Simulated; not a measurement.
# Simulated STM of Zr(0001)-c(4x2)-Ag, fcc site, part 2 of 2

Aim: Tersoff-Hamann images and vacuum spectra of Zr(0001)-c(4x2)-Ag, fcc site.

Plane-wave DFT, LDA, built-in PAW (the session's first sound run).

So far. Step 2 (Relaxation): The work function of the upper face is 4.23 eV.

### Step 3. Images and spectra (continued)

Band density in the cb plane at fractional x = 0.250, with atoms of Zr and Ag within 0.2 Å of it.

Ten steps, logarithmic in the rise over the least value, from '0' (0.00 × 1e-2 Å⁻³) to '9' (9.85 × 1e-2 Å⁻³), each cell a mean:
```
98777777777899976677765544432210000000000000
98877777777889976677776554332100000000000000
99877777777889976777776654321100000000000000
98877778878898877788776654321100000000000000
98777788878887767788876654321000000000000000
77788898877777666799876543221000000000000000
77789999877776666799876543321100000000000000
77789999877776667899975443321100000000000000
77789999877766666899974444432110000000000000
76678887776666656688864445543210000000000000
66666666666666555667653466654210000000000000
65555566666666655566543788764311000000000000
65555556666666655556543798764311000000000000
66555666666667665566653576554310000000000000
76666667666778766666654444443210000000000000
```
Columns run along c (16.0 Å, from fractional 0.33 to 0.91 of the cell), rows up along b (5.6 Å). Atoms in or near the plane, at fractional coordinates: Zr at (0.40, 0.50), Zr at (0.50, 0.85), Zr at (0.58, 0.51), Ag at (0.66, 0.18).

Band density in the cb plane at fractional x = 0.250, with atoms of Zr and Ag within 0.2 Å of it.

Values in Å⁻³, 8 rows by 16 columns, each cell a mean:
```
0.12 0.10 0.09 0.09 0.18 0.10 0.08 0.06 0.02 0.01 0.00 0.00 0.00 0.00 0.00 0.00
0.15 0.11 0.09 0.09 0.15 0.12 0.10 0.07 0.03 0.01 0.00 0.00 0.00 0.00 0.00 0.00
0.11 0.10 0.11 0.07 0.10 0.09 0.11 0.09 0.04 0.01 0.00 0.00 0.00 0.00 0.00 0.00
0.09 0.14 0.16 0.08 0.09 0.11 0.13 0.15 0.04 0.01 0.00 0.00 0.00 0.00 0.00 0.00
0.08 0.13 0.18 0.07 0.08 0.10 0.12 0.14 0.03 0.02 0.01 0.00 0.00 0.00 0.00 0.00
0.05 0.06 0.07 0.05 0.05 0.05 0.04 0.04 0.02 0.04 0.01 0.00 0.00 0.00 0.00 0.00
0.04 0.04 0.04 0.04 0.04 0.03 0.03 0.02 0.07 0.08 0.02 0.00 0.00 0.00 0.00 0.00
0.05 0.06 0.05 0.05 0.07 0.04 0.04 0.03 0.02 0.02 0.01 0.00 0.00 0.00 0.00 0.00
```
Columns run along c (16.0 Å, from fractional 0.33 to 0.91 of the cell), rows up along b (5.6 Å). Atoms in or near the plane, at fractional coordinates: Zr at (0.40, 0.50), Zr at (0.50, 0.85), Zr at (0.58, 0.51), Ag at (0.66, 0.18).

By hand: a state at energy E under a flat barrier decays with κ = 0.512 √(barrier in eV) Å⁻¹. For the window at +0.2 V the mean barrier is 4.23 − (+0.10) = 4.13 eV, so κ = 1.04 Å⁻¹ for states at the zone centre; the fit gives 1.08 Å⁻¹. It is larger, as for states with momentum along the surface, which decay faster.

Over the biases and setpoints the corrugation runs from 0.58 to 1.2 Å.

### Step 4. A changed input

A run with a changed input: it repeats the earlier run that gave the images with kpoints.mp_grid.grid from [10, 12, 1] to [3, 3, 1]; its output block differs too.

Input file input.yaml:

```yaml
crystal:
  lattice:
    - [6.46, 0.0, 0.0]
    - [0.0, 5.5945241084, 0.0]
    - [0.0, 0.0, 27.3961377752]
  atoms:
    - { symbol: Zr, position: [0.0, 0.33333333, 0.3102627118] }
    - { symbol: Zr, position: [0.25, 0.83333333, 0.3102627118] }
    - { symbol: Zr, position: [0.5, 0.33333333, 0.3102627118] }
    - { symbol: Zr, position: [0.75, 0.83333333, 0.3102627118] }
    - { symbol: Zr, position: [0.0, 0.0, 0.4041699268] }
    - { symbol: Zr, position: [0.25, 0.5, 0.4041699268] }
    - { symbol: Zr, position: [0.5, 0.0, 0.4041699268] }
    - { symbol: Zr, position: [0.75, 0.5, 0.4041699268] }
    - { symbol: Zr, position: [-0.0057430624, 0.3323110199, 0.4979053034] }
    - { symbol: Zr, position: [0.25, 0.8473209234, 0.4951608379] }
    - { symbol: Zr, position: [0.5057430624, 0.3323110199, 0.4979053034] }
    - { symbol: Zr, position: [0.75, 0.8169571575, 0.4960018247] }
    - { symbol: Zr, position: [-0.004278647, -0.0059044909, 0.5831583617] }
    - { symbol: Zr, position: [0.25, 0.5142428201, 0.5821330955] }
    - { symbol: Zr, position: [0.504278647, -0.0059044909, 0.5831583617] }
    - { symbol: Zr, position: [0.75, 0.4967581525, 0.5873464302] }
    - { symbol: Ag, position: [0.25, 0.1782209537, 0.6569085464] }
kpoints:
  mp_grid: { grid: [3, 3, 1] }
hamiltonian:
  xc: lda
scf:
  occupations: { method: fermi_dirac, width: 0.05 }
  convergence: { dr2_threshold: 1.0e-09 }
  n_extra_bands: 33
efield:
  axis: 3
  dipole_correction: true
  ramp_position: 0.97
  ramp_width: 0.06
output:
  band_densities: [{ e_range: [-0.7, 0] }, { e_range: [0, 0.7] }]
  write_potential: true
  write_density: true
  volumetric_format: npy
```

Launch:

```sh
$ dft run input.yaml --threads 4 --pin off --max-ram 6144MiB --backend cpu --events-out ev --progress --plain --runs-dir out
```

Wall time 22 s (4 threads of Intel Xeon Platinum 8488C (Sapphire Rapids), shared host); peak memory 2.5 GiB; 74 s of CPU time.

```tsv
quantity	this run	earlier run	difference
work function, upper face (eV)	4.216	4.226	-0.0094
work function, lower face (eV)	4.422	4.425	-0.0029
dipole along the normal (e·Å)	0.04116	0.03986	0.0013
decay constant at -0.7 V (Å⁻¹)	1.134	1.127	0.0069
corrugation at -0.7 V, setpoint from 3.5 Å (Å)	0.6178	0.6117	0.0061
decay constant at +0.7 V (Å⁻¹)	1.067	1.058	0.0089
corrugation at +0.7 V, setpoint from 3.5 Å (Å)	0.8829	0.8197	0.063
```

What moves beyond 0.01 in its unit (for the dipole 0.5 % and 5e-5 e·Å, for corrugations under 0.1 Å a tenth of their size): dipole along the normal (+0.0013 e·Å) and corrugation at +0.7 V, setpoint from 3.5 Å (+0.0632 Å).

The change shows in the results, which are not taken further.

### Step 5. A changed input

Another changed input: it repeats the earlier run that gave the images with total_charge to 1; its output block differs too.

input.yaml: that of step 4 with these lines changed.

```diff
@@ -24,3 +24,3 @@
 kpoints:
-  mp_grid: { grid: [3, 3, 1] }
+  mp_grid: { grid: [10, 12, 1] }
 hamiltonian:
@@ -41 +41,2 @@
   volumetric_format: npy
+total_charge: 1
```

Wall time 0.03 s (4 threads); peak memory 0.039 GiB.

The input was rejected at the start.

The program's message: “Error: efield: with total_charge ≠ 0 without external_charges — the saw-weighted dipole of a charged cell depends on the ramp position (the isolated-slab reference a dipole correction restores does no …”

### Step 6. Summary of results

- work function: 4.23 eV
- filled states, sample bias -0.2 V, setpoint the mean density at 3.5 Å: corrugation 0.58 Å, highest over Ag
- filled states, sample bias -0.7 V, setpoint the mean density at 3.5 Å: corrugation 0.61 Å, highest over Ag
- filled states, sample bias -1.5 V, setpoint the mean density at 3.5 Å: corrugation 0.70 Å, highest over Ag
- empty states, sample bias +0.2 V, setpoint the mean density at 3.5 Å: corrugation 0.61 Å, highest over Ag
- empty states, sample bias +0.7 V, setpoint the mean density at 3.5 Å: corrugation 0.82 Å, highest over Ag
- empty states, sample bias +1.5 V, setpoint the mean density at 3.5 Å: corrugation 1.2 Å, highest over Ag

What this shows: The bright spots lie over Ag in the filled states and over Ag in the empty states, with corrugations from 0.58 to 1.2 Å. Between 3 and 5 Å the density falls as exp(−2κz) with κ from 1.01 to 1.17 Å⁻¹, so the current drops by a factor of 7.6 to 10 per ångström. The Tersoff-Hamann model takes an s-wave tip and leaves out forces between tip and sample. The in-plane cell was held at the value typed in, not relaxed. Spin-orbit coupling is left out, which matters for the bands of elements this heavy.

[Logs are printed without paths, hosts, clocks, repeated set-up lines and the standing remarks that a program may print on its own settings, such as how far it seeks lower states.]

[Hosts, paths, dates, database ids (printed as entryN), source tags and the programs' standing remarks are cut or masked in the printed files.]
